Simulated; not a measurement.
### Lattice dynamics of MgSnO3 (model cell, started as cubic perovskite with Sn in the octahedra)

It takes space group Pm-3m (No. 221, cubic). The conventional cell has a = 3.986 Å, b = 3.986 Å, c = 3.986 Å, α = 90.00°, β = 90.00°, γ = 90.00°. Mg has 12 O at 2.82 Å nearest. Nearest to Sn lie 6 O at 1.99 Å. O has 2 Sn at 1.99 Å nearest. Farther neighbours and most contacts between anions are not listed.

```yaml
method: DFT PBEsol, scalar-relativistic, plane waves, PAW; PAW set soft_1
program: unnamed code
settings_of_one_run: cutoff 420 eV, 12×12×12 k-mesh, 2×2×2 q-mesh, fixed occupations, PAW set soft 1
cost: 7 runs, 6.2 min in all on 8 threads of Arm Neoverse V2, shared host (the runs of this entry)
notes: The structure was built from a prototype and need not be the compound’s stable phase. The program’s warnings: vibrations at or below zero. Spin-orbit coupling is left out, which can matter for the heavy elements here. The PAW files were made for PBE and serve the other functionals too. The starting cell was built on a prototype and not taken from a measurement, so the phase need not exist. With the macroscopic field of the longitudinal modes the top of the zone-centre spectrum lies at 859 cm⁻¹, against 778 cm⁻¹ without it. The q mesh stands for a supercell only 8.0 Å across, so branches between the solved wavevectors are rough. These are harmonic frequencies at zero temperature: anharmonic shifts, linewidths and thermal expansion are left out.
space_group_after_relaxation_within_0p01_a: Pm-3m
volume_per_atom: 12.7 Å³
gap_on_the_k_mesh: 0.974 eV
highest_optical_mode_at_the_zone_centre_no_lo_to_term: 778 cm⁻¹
top_of_the_zone_centre_spectrum_with_the_field: 859 cm⁻¹
lowest_optical_zone_centre_mode: -249 cm⁻¹
mean_high_frequency_dielectric_constant: 4.29
largest_born_charge_third_of_the_trace: 3.97 e
lowest_mode_on_the_q_mesh_acoustic_modes_at_gamma_apart: -325 cm⁻¹
highest_frequency_on_the_path_or_at_a_solved_wavevector: 891 cm⁻¹
imaginary_modes_on_the_2x2x2_q_mesh: yes
```

Modes are clearly imaginary (beyond 10i cm⁻¹) at 4 of the 4 irreducible wavevectors, most at q = (-0.5, -0.5, -0.5) (325.4i cm⁻¹), so this structure is not a minimum of the energy. Without the field, the optical modes at Γ span -249 to 778 cm⁻¹ (negative means imaginary).

[Logs are printed without paths, hosts, clocks, repeated set-up lines and the standing remarks that a program may print on its own settings, such as how far it seeks lower states.]

[Hosts, paths, dates, database ids (printed as entryN), source tags and the programs' standing remarks are cut or masked in the printed files.]
